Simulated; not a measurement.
# Simulated STM of Rh(100)-(3x1)-Ge surface alloy

Wanted: filled- and empty-state images of Rh(100)-(3x1)-Ge surface alloy.

Method: plane-wave DFT, PBE-D3(BJ), built-in PAW, in the first sound run; inputs show where later runs differ.

### Step 1. Starting point

The cell holds 12 atoms: 11 Rh and 1 Ge. Cell: a = 8.061 Å, b = 2.687 Å, c = 23.000 Å, α = 90.0°, β = 90.0°, γ = 90.0°. Vacuum lies along c.

### Step 2. Relaxation

The structure is relaxed first, because levels and dipoles at a surface follow the positions of the outer atoms.

File input.yaml:

```yaml
crystal:
  lattice:
    - [8.0610173055, 0.0, 0.0]
    - [0.0, 2.6870057685, 0.0]
    - [0.0, 0.0, 23.0]
  atoms:
    - { symbol: Rh, position: [0.16666667, 0.5, 0.3695652174] }
    - { symbol: Rh, position: [0.5, 0.5, 0.3695652174] }
    - { symbol: Rh, position: [0.83333333, 0.5, 0.3695652174] }
    - { symbol: Rh, position: [0.0, 0.0, 0.452173913] }
    - { symbol: Rh, position: [0.33333333, 0.0, 0.452173913] }
    - { symbol: Rh, position: [0.66666667, 0.0, 0.452173913] }
    - { symbol: Rh, position: [0.16666667, 0.5, 0.5347826087] }
    - { symbol: Rh, position: [0.5, 0.5, 0.5347826087] }
    - { symbol: Rh, position: [0.83333333, 0.5, 0.5347826087] }
    - { symbol: Rh, position: [0.0, 0.0, 0.6173913043] }
    - { symbol: Rh, position: [0.33333333, 0.0, 0.6173913043] }
    - { symbol: Ge, position: [0.66666667, 0.0, 0.6304347826] }
kpoints:
  mp_grid: { grid: [4, 10, 1] }
hamiltonian:
  xc: pbe
  dispersion: d3bj
scf:
  occupations: { method: fermi_dirac, width: 0.1 }
  convergence: { dr2_threshold: 1.0e-08 }
efield:
  axis: 3
  dipole_correction: true
  ramp_position: 0.97
  ramp_width: 0.06
relax:
  f_tol: 0.015
  max_steps: 90
  constraints: [{ sites: [0, 1, 2, 3, 4, 5] }]
output:
  write_potential: true
  write_density: true
  volumetric_format: npy
```

Started as:

```
$ dft run input.yaml --threads 4 --pin off --max-ram 6144MiB --backend cpu --events-out ev --progress --plain --runs-dir out
```

Numbers of over 12 decimals in the logs are rounded to 6 here.

The log of the run:

```text
Engine: dft, aarch64-unknown-linux-gnu
Pseudopotentials: kind: paw
Pseudopotential: Rh, paw, valence charge 17, recommended cutoff 420 eV (normal), Rh.paw
Pseudopotential: Ge, paw, valence charge 14, recommended cutoff 420 eV (normal), Ge.paw
Functional definition: PBE
  parameter kappa = 0.804
  parameter beta = 0.066725
  exchange = pbe_x(kappa = kappa, mu = beta*pi^2/3)
  correlation = pbe_c(beta = beta)
Crystal: 12 atoms, lattice volume = 498.180 Å³
Basis set: ecut = 420 eV, 9827 PW (Γ), exchange–correlation on 108×36×320 points (8 copies of the dense FFT grid, shifted against one another)
Bands: 121, of which v1, the nominal top of the filled ones, is band 101 counted from 1 (100 counted from 0)
Symmetry: 4 space group operations
Space group: Pmm2 (ITA 25), of the structure as read, at distance tolerance 7.9e-5 Å
k-points: 18 of 40
Non-local potential: Rh, projectors of the file, l = 0: 3, l = 1: 2, l = 2: 2, l = 3: 1
Non-local potential: Ge, projectors of the file, l = 0: 2, l = 1: 2, l = 2: 3, l = 3: 1
PAW form: soft (Blöchl's): semilocal exchange-correlation on the pseudo side does not see the compensation charge
PAW one-centre angular grid: Rh, 590 points (default); XC on 64 Gauss nodes
PAW one-centre angular grid: Ge, 590 points (default); XC on 64 Gauss nodes
Initial density: superposition of atomic densities (neutral atoms: chi_scale 0, normalization atom), corrected by the library's trained network
Initial wavefunctions: pseudopotential atomic-orbital guess
Functional: x = pbe(κ = 0.804, μ = 0.219515), c = pbe(β = 0.066725)
SCF iter   1: F=—  HF=-74727.156341 eV  |F-HF|=—  |Δ(HF+E_count)|=         —  Δρ=1.03e-2  dr2=5.10e0  ethr=1.77e-3  p=0.071 e·Å  D=2.58e-2 V/Å  ΔV_dip=-0.59 eV  dr2_dipole=1.68e0  V_vac-E_F(+/−)=4.23/4.83 eV  ⟨swp⟩=8.6  Hψ=9992  notcnv=0  defer=28
efield: sawtooth ramp at fractional position 0.9700 (set: `efield.ramp_position`, or a place that a band, a saddle search or an elastic batch's reference lends), width 0.0600; the density the first Hamiltonian is built on has a dipole p = 0.071 e·Å; the dipole correction subtracts the counter field D = 2.58e-2 V/Å, which shifts the + side's vacuum level by -0.59 eV against the − side's; the planar-averaged density in the ramp window peaks in size at 8.5e-6 e/Å³
preconditioner: auto → LDOS  [metal: Δε(μ)=0.003 eV  Ē_g=7.273 eV  σ=0.100 eV  W_gap=0.01  n_scr=80 (ndim 8)  ℏωp=17.7 eV  f_vac=0.597  D(μ)=18.94/eV (n_scr^D=150)  β→1.0]
SCF iter   2: F=—  HF=-74727.067334 eV  |F-HF|=—  |Δ(HF+E_count)|=   8.90e-2  Δρ=4.09e-3  dr2=7.37e-2  ethr=1.77e-3  p=0.028 e·Å  D=1.00e-2 V/Å  ΔV_dip=-0.23 eV  dr2_dipole=2.84e-3  V_vac-E_F(+/−)=4.81/5.04 eV  ⟨swp⟩=2.1  Hψ=2657  notcnv=0  defer=52
SCF iter   3: F=—  HF=-74727.070372 eV  |F-HF|=—  |Δ(HF+E_count)|=   3.04e-3  Δρ=2.14e-3  dr2=5.20e-2  ethr=3.67e-5  p=0.032 e·Å  D=1.15e-2 V/Å  ΔV_dip=-0.27 eV  dr2_dipole=4.64e-3  V_vac-E_F(+/−)=4.73/4.99 eV  ⟨swp⟩=3.6  Hψ=5145  notcnv=0  defer=52
SCF iter   4: F=—  HF=-74727.064611 eV  |F-HF|=—  |Δ(HF+E_count)|=   5.76e-3  Δρ=8.05e-4  dr2=7.08e-3  ethr=2.59e-5  p=0.031 e·Å  D=1.14e-2 V/Å  ΔV_dip=-0.26 eV  dr2_dipole=1.26e-3  V_vac-E_F(+/−)=4.76/5.02 eV  ⟨swp⟩=2.3  Hψ=2977  notcnv=0  defer=52
SCF iter   5: F=—  HF=-74727.064168 eV  |F-HF|=—  |Δ(HF+E_count)|=   4.43e-4  Δρ=1.38e-4  dr2=4.83e-4  ethr=3.52e-6  p=0.030 e·Å  D=1.11e-2 V/Å  ΔV_dip=-0.25 eV  dr2_dipole=5.28e-5  V_vac-E_F(+/−)=4.78/5.04 eV  ⟨swp⟩=2.1  Hψ=2558  notcnv=0  defer=52
SCF iter   6: F=—  HF=-74727.064195 eV  |F-HF|=—  |Δ(HF+E_count)|=   2.67e-5  Δρ=3.96e-5  dr2=2.70e-5  ethr=2.40e-7  p=0.030 e·Å  D=1.11e-2 V/Å  ΔV_dip=-0.25 eV  dr2_dipole=7.57e-9  V_vac-E_F(+/−)=4.79/5.04 eV  ⟨swp⟩=2.0  Hψ=3145  notcnv=0  defer=52
SCF iter   7: F=—  HF=-74727.063616 eV  |F-HF|=—  |Δ(HF+E_count)|=   5.79e-4  Δρ=1.94e-5  dr2=2.85e-6  ethr=1.34e-8  p=0.030 e·Å  D=1.11e-2 V/Å  ΔV_dip=-0.25 eV  dr2_dipole=9.39e-8  V_vac-E_F(+/−)=4.79/5.05 eV  ⟨swp⟩=2.1  Hψ=3213  notcnv=0  defer=52
SCF iter   8: F=—  HF=-74727.064264 eV  |F-HF|=—  |Δ(HF+E_count)|=   6.48e-4  Δρ=6.59e-6  dr2=3.10e-7  ethr=1.42e-9  p=0.031 e·Å  D=1.11e-2 V/Å  ΔV_dip=-0.26 eV  dr2_dipole=1.58e-10  V_vac-E_F(+/−)=4.79/5.05 eV  ⟨swp⟩=2.2  Hψ=3506  notcnv=0  defer=52
SCF iter   9: F=—  HF=-74727.064266 eV  |F-HF|=—  |Δ(HF+E_count)|=   1.31e-6  Δρ=2.65e-6  dr2=6.06e-8  ethr=1.54e-10  p=0.031 e·Å  D=1.11e-2 V/Å  ΔV_dip=-0.26 eV  dr2_dipole=4.70e-10  V_vac-E_F(+/−)=4.79/5.05 eV  ⟨swp⟩=2.4  Hψ=3548  notcnv=0  defer=52
SCF iter  10: F=-74727.064266 eV  HF=-74727.064266 eV  |F-HF|=6.20e-8  |Δ(HF+E_count)|=   1.45e-7  Δρ=8.59e-7  dr2=7.14e-9  ethr=4.98e-12  p=0.031 e·Å  D=1.11e-2 V/Å  ΔV_dip=-0.26 eV  dr2_dipole=3.07e-11  V_vac-E_F(+/−)=4.79/5.05 eV  ⟨swp⟩=8.1  Hψ=16178  notcnv=0
SCF 1 converged in 10 iterations: F = -74727.064266 eV  dr2 = 7.14e-9
  greatest PAW one-centre occupation: 1.000 electrons in one spin orbital (limit 2), on the Rh atom at site 5 (counted from 0), in its partial waves of l = 0
relax step   1: F+E_penalty+E_count = -74727.06426587 eV  Δ(F+E_penalty+E_count) = +0.000e0 eV  max|allowed force component| = 1.043e0 eV/Å  Δτ_max = 0.0000 Å  (10 SCF iters, accepted)
Initial density: handed on by an earlier stage of this run
Initial wavefunctions: those handed on with the density
iter 1 solved again at ethr=7.50e-5 eV; its pass at ethr=3.10e-3 eV (dr2=1.51e-1 eV) is discarded
SCF iter   1: F=—  HF=-74727.280935 eV  |F-HF|=—  |Δ(HF+E_count)|=         —  Δρ=5.00e-3  dr2=1.73e-1  ethr=7.50e-5  p=0.031 e·Å  D=1.11e-2 V/Å  ΔV_dip=-0.26 eV  dr2_dipole=1.15e-3  V_vac-E_F(+/−)=4.80/5.05 eV  ⟨swp⟩=2.0  Hψ=8056  notcnv=0  defer=54
efield: sawtooth ramp at fractional position 0.9700 (set: `efield.ramp_position`, or a place that a band, a saddle search or an elastic batch's reference lends), width 0.0600; the density the first Hamiltonian is built on has a dipole p = 0.031 e·Å; the dipole correction subtracts the counter field D = 1.11e-2 V/Å, which shifts the + side's vacuum level by -0.26 eV against the − side's; the planar-averaged density in the ramp window peaks in size at 3.1e-6 e/Å³
preconditioner: auto → LDOS  [metal: Δε(μ)=0.002 eV  Ē_g=7.397 eV  σ=0.100 eV  W_gap=0.01  n_scr=80 (ndim 8)  ℏωp=17.7 eV  f_vac=0.601  D(μ)=19.05/eV (n_scr^D=150)  β→1.0]
SCF iter   2: F=—  HF=-74727.279651 eV  |F-HF|=—  |Δ(HF+E_count)|=   1.28e-3  Δρ=2.31e-3  dr2=5.51e-2  ethr=7.50e-5  p=0.027 e·Å  D=9.94e-3 V/Å  ΔV_dip=-0.23 eV  dr2_dipole=1.22e-3  V_vac-E_F(+/−)=4.84/5.07 eV  ⟨swp⟩=2.0  Hψ=3443  notcnv=0  defer=54
[...]
SCF iter   9: F=-74727.300730 eV  HF=-74727.300730 eV  |F-HF|=4.51e-8  |Δ(HF+E_count)|=   5.99e-8  Δρ=1.01e-6  dr2=8.10e-9  ethr=4.98e-12  p=0.021 e·Å  D=7.71e-3 V/Å  ΔV_dip=-0.18 eV  dr2_dipole=1.21e-10  V_vac-E_F(+/−)=4.89/5.07 eV  ⟨swp⟩=10.0  Hψ=15961  notcnv=0
SCF 3 converged in 9 iterations: F = -74727.300730 eV  dr2 = 8.10e-9
relax step   3: F+E_penalty+E_count = -74727.30072955 eV  Δ(F+E_penalty+E_count) = -3.234e-2 eV  max|allowed force component| = 7.176e-2 eV/Å  Δτ_max = 0.1487 Å  (9 SCF iters, accepted)
SCF iter   1: F=—  HF=-74727.302180 eV  |F-HF|=—  |Δ(HF+E_count)|=         —  Δρ=9.12e-4  dr2=1.27e-2  ethr=4.63e-6  p=0.021 e·Å  D=7.71e-3 V/Å  ΔV_dip=-0.18 eV  dr2_dipole=2.78e-3  V_vac-E_F(+/−)=4.89/5.07 eV  ⟨swp⟩=3.0  Hψ=4756  notcnv=0  defer=57
efield: sawtooth ramp at fractional position 0.9700 (set: `efield.ramp_position`, or a place that a band, a saddle search or an elastic batch's reference lends), width 0.0600; the density the first Hamiltonian is built on has a dipole p = 0.021 e·Å; the dipole correction subtracts the counter field D = 7.71e-3 V/Å, which shifts the + side's vacuum level by -0.18 eV against the − side's; the planar-averaged density in the ramp window peaks in size at 8.7e-6 e/Å³
preconditioner: auto → LDOS  [metal: Δε(μ)=0.006 eV  Ē_g=7.411 eV  σ=0.100 eV  W_gap=0.02  n_scr=80 (ndim 8)  ℏωp=17.7 eV  f_vac=0.602  D(μ)=18.90/eV (n_scr^D=150)  β→1.0]
SCF iter   2: F=—  HF=-74727.301875 eV  |F-HF|=—  |Δ(HF+E_count)|=   3.05e-4  Δρ=3.95e-4  dr2=1.27e-3  ethr=4.63e-6  p=0.022 e·Å  D=7.83e-3 V/Å  ΔV_dip=-0.18 eV  dr2_dipole=2.31e-4  V_vac-E_F(+/−)=4.89/5.07 eV  ⟨swp⟩=2.2  Hψ=3464  notcnv=0  defer=57
SCF iter   3: F=—  HF=-74727.301881 eV  |F-HF|=—  |Δ(HF+E_count)|=   5.46e-6  Δρ=2.36e-4  dr2=3.99e-4  ethr=6.33e-7  p=0.021 e·Å  D=7.69e-3 V/Å  ΔV_dip=-0.18 eV  dr2_dipole=1.27e-5  V_vac-E_F(+/−)=4.89/5.07 eV  ⟨swp⟩=2.1  Hψ=3404  notcnv=0  defer=57
SCF iter   4: F=—  HF=-74727.301798 eV  |F-HF|=—  |Δ(HF+E_count)|=   8.29e-5  Δρ=4.25e-5  dr2=2.18e-5  ethr=1.99e-7  p=0.021 e·Å  D=7.75e-3 V/Å  ΔV_dip=-0.18 eV  dr2_dipole=5.00e-7  V_vac-E_F(+/−)=4.89/5.07 eV  ⟨swp⟩=2.9  Hψ=3769  notcnv=0  defer=57
SCF iter   5: F=—  HF=-74727.301262 eV  |F-HF|=—  |Δ(HF+E_count)|=   5.36e-4  Δρ=1.72e-5  dr2=2.05e-6  ethr=1.09e-8  p=0.021 e·Å  D=7.77e-3 V/Å  ΔV_dip=-0.18 eV  dr2_dipole=1.73e-8  V_vac-E_F(+/−)=4.89/5.07 eV  ⟨swp⟩=2.3  Hψ=3342  notcnv=0  defer=57
SCF iter   6: F=—  HF=-74727.301891 eV  |F-HF|=—  |Δ(HF+E_count)|=   6.29e-4  Δρ=5.99e-6  dr2=3.20e-7  ethr=1.02e-9  p=0.021 e·Å  D=7.78e-3 V/Å  ΔV_dip=-0.18 eV  dr2_dipole=2.83e-11  V_vac-E_F(+/−)=4.89/5.07 eV  ⟨swp⟩=2.1  Hψ=3228  notcnv=0  defer=57
SCF iter   7: F=—  HF=-74727.301892 eV  |F-HF|=—  |Δ(HF+E_count)|=   6.33e-7  Δρ=2.19e-6  dr2=3.45e-8  ethr=1.59e-10  p=0.021 e·Å  D=7.78e-3 V/Å  ΔV_dip=-0.18 eV  dr2_dipole=2.46e-10  V_vac-E_F(+/−)=4.89/5.07 eV  ⟨swp⟩=2.1  Hψ=2989  notcnv=0  defer=57
SCF iter   8: F=-74727.301892 eV  HF=-74727.301892 eV  |F-HF|=1.13e-7  |Δ(HF+E_count)|=   7.38e-8  Δρ=8.71e-7  dr2=5.75e-9  ethr=4.98e-12  p=0.021 e·Å  D=7.79e-3 V/Å  ΔV_dip=-0.18 eV  dr2_dipole=9.93e-12  V_vac-E_F(+/−)=4.89/5.07 eV  ⟨swp⟩=9.7  Hψ=15046  notcnv=0
SCF 4 converged in 8 iterations: F = -74727.301892 eV  dr2 = 5.75e-9
relax step   4: F+E_penalty+E_count = -74727.30189217 eV  Δ(F+E_penalty+E_count) = -1.163e-3 eV  max|allowed force component| = 8.080e-3 eV/Å  Δτ_max = 0.0131 Å  (8 SCF iters, accepted)
NSCF: frozen V_eff on 18 k-points
the band table was solved once a step of the walk had ended and its energy, with any forces and stress, was formed, with the checks that follow a solve (11041 applications of the Hamiltonian). They found nothing against the state; the energy, forces and stress were not computed again (output.eigenvalues in the input reference)
WARN: The output density's exchange-correlation potential varies sharply where the density is thin. Do not read a vacuum level from v_tot or v_xc, or from such a field of the output density. On a cell that repeats whose density bears no net charge and no dipole along the vacuum's axis use v_es (v_loc + v_h of the components); under efield.dipole_correction with no amplitude use v_es + v_field, which holds any externa [...]
SCF converged after 8 iterations
Free energy (F): -74727.301892 eV
Harris-Foulkes:  -74727.301892 eV  (|F-HF|=1.13e-7)
Internal energy: -74726.677302 eV  (E = F + TS)
E sigma→0 (E₀):  -74726.989597 eV
Entropy (-TS):   -0.624590 eV (-52.049 meV/atom)
Fermi energy:    3.923889 eV
Dipole field:    D = 0.007790 V/Å  (p = 0.021445 e·Å, saw-weighted, corrected)
Work function:   Φ+ = 4.8871 eV   Φ− = 5.0663 eV
Levels:          The Fermi level and band energies are counted from a zero that moves with the ramp; work functions are not
--- Per-component energies (eV) ---
  E_band       = -4536.767955
  E_kinetic    = 6412.187736
  E_local      = -317418.586573  (includes V_loc(G=0)·N_el)
  E_nonlocal   = 4330.702873
  E_hartree    = 154278.275436
  E_xc         = -2508.088171
  E_vxc        = -3117.075938  (∫ρ·V_xc dr)
  E_paw        = -41479.939077  (= ΣΔE_a)
  E_vpaw       = -3300.857488  (= ΣTr[D̂ρ^β])
  E_aug_tail   = 0.009721  (compensation charges beyond the density's cutoff)
  E_efield     = 0.000084  (sawtooth field / dipole correction)
  E_vefield    = 0.307030  (∫n·V_field dr)
  E_ewald      = 121664.099409
  E_disp       = -5.338740  (pairwise vdW)
  E_smearing   = -0.624590  (= −TS)
  E_closure    = -0.000000  (closes the sum)
  Σ components = -74727.301892   (vs F -74727.301892, Δ=0.00e0)
--- Forces (eV/Å), atoms counted from 1 ---
  atom   1  Rh     0.00000000     0.00000000     0.61513496
  atom   2  Rh    -0.03393553     0.00000000     0.39170455
  atom   3  Rh     0.03393553     0.00000000     0.39170455
  atom   4  Rh     0.23466705     0.00000000    -0.53329791
  atom   5  Rh    -0.23466705     0.00000000    -0.53329791
  atom   6  Rh     0.00000000     0.00000000    -0.31360957
  atom   7  Rh     0.00000000     0.00000000    -0.00213708
  atom   8  Rh    -0.00807994     0.00000000    -0.00368029
  atom   9  Rh     0.00807994     0.00000000    -0.00368029
  atom  10  Rh    -0.00058897     0.00000000    -0.00580469
  atom  11  Rh     0.00058897     0.00000000    -0.00580469
  atom  12  Ge     0.00000000     0.00000000     0.00280949
  max |Σ_I F_I| component: 4.11e-5 eV/Å
--- Band table (eV; the first three rows and the last of 18) ---
  k-point 0: bands = [... 97 lower, 3.6201, 3.6275, 3.7146, 3.8670, 3.8704, 3.9761, 4.0332, 4.0500, ... 16 higher]
  k-point 1: bands = [... 97 lower, 3.5447, 3.5588, 3.6388, 3.7228, 3.7774, 3.9178, 3.9318, 4.0600, ... 16 higher]
  k-point 2: bands = [... 97 lower, 3.3789, 3.3996, 3.5109, 3.6588, 3.8143, 3.9180, 3.9394, 3.9788, ... 16 higher]
  k-point 17: bands = [... 97 lower, 4.3439, 4.3591, 4.3718, 4.4125, 4.5568, 4.8935, 4.9353, 4.9672, ... 16 higher]
--- Relaxed structure (4 steps of the walk, 4 accepted, 0 SCFs on fresh bases) ---
  F+E_penalty+E_count = -74727.30189217 eV   max|allowed force component| = 8.080e-3 eV/Å
  atoms:
    - { symbol: Rh, position: [0.166667, 0.5, 0.3695652174] }
    - { symbol: Rh, position: [0.500000, 0.5, 0.3695652174] }
    - { symbol: Rh, position: [0.833333, 0.5, 0.3695652174] }
    - { symbol: Rh, position: [1.6666666704153361e-9, 0.0, 0.452173913] }
    - { symbol: Rh, position: [0.333333, 0.0, 0.452173913] }
    - { symbol: Rh, position: [0.666667, 0.0, 0.452173913] }
    - { symbol: Rh, position: [0.166667, 0.5, 0.536052] }
    - { symbol: Rh, position: [0.501831, 0.5, 0.534863] }
    - { symbol: Rh, position: [0.831502, 0.5, 0.534863] }
    - { symbol: Rh, position: [-0.0041666, 0.0, 0.616423] }
    - { symbol: Rh, position: [0.337500, 0.0, 0.616423] }
    - { symbol: Ge, position: [0.666667, 0.0, 0.615849] }
```

It took 1.7 min on 4 threads of Arm Neoverse V2, shared host; peak memory 1.8 GiB; 6.6 min of CPU time.

The steps of the relaxation:

| step | energy less that of the first step (eV) | largest force component (eV/Å) |
| --- | --- | --- |
| 1 | 0.0000 | 1.0431 |
| 2 | -0.2041 | 0.4527 |
| 3 | -0.2365 | 0.0718 |
| 4 | -0.2376 | 0.0081 |

The run keeps the 4 symmetry operations that it works with, so distortions that break them were not tested.

The atoms that moved most (Å):

| atom | dx | dy | dz | length |
| --- | --- | --- | --- | --- |
| Ge12 | 0.000 | 0.000 | -0.335 | 0.335 |
| Rh11 | 0.034 | 0.000 | -0.022 | 0.040 |
| Rh10 | -0.034 | 0.000 | -0.022 | 0.040 |
| Rh7 | 0.000 | 0.000 | 0.029 | 0.029 |
| Rh8 | 0.015 | 0.000 | 0.002 | 0.015 |
| Rh9 | -0.015 | 0.000 | 0.002 | 0.015 |

This step gave:

| Quantity | Value |
| --- | --- |
| energy at zero smearing | -74726.9896 eV |
| work function, upper face | 4.887 eV |
| work function, lower face | 5.066 eV |
| dipole along the normal | 0.02145 e·Å |
| step between the vacuum levels | -0.1792 eV |

The relaxation took 4 steps and lowered the energy by 0.24 eV; the largest force on the free atoms ends at 0.0081 eV/Å.

The work function of the upper face is 4.89 eV.

(Part 1 of 3 ends here.)

[Logs are printed without paths, hosts, clocks, repeated set-up lines and the standing remarks that a program may print on its own settings, such as how far it seeks lower states.]

[Hosts, paths, dates, database ids (printed as entryN), source tags and the programs' standing remarks are cut or masked in the printed files.]
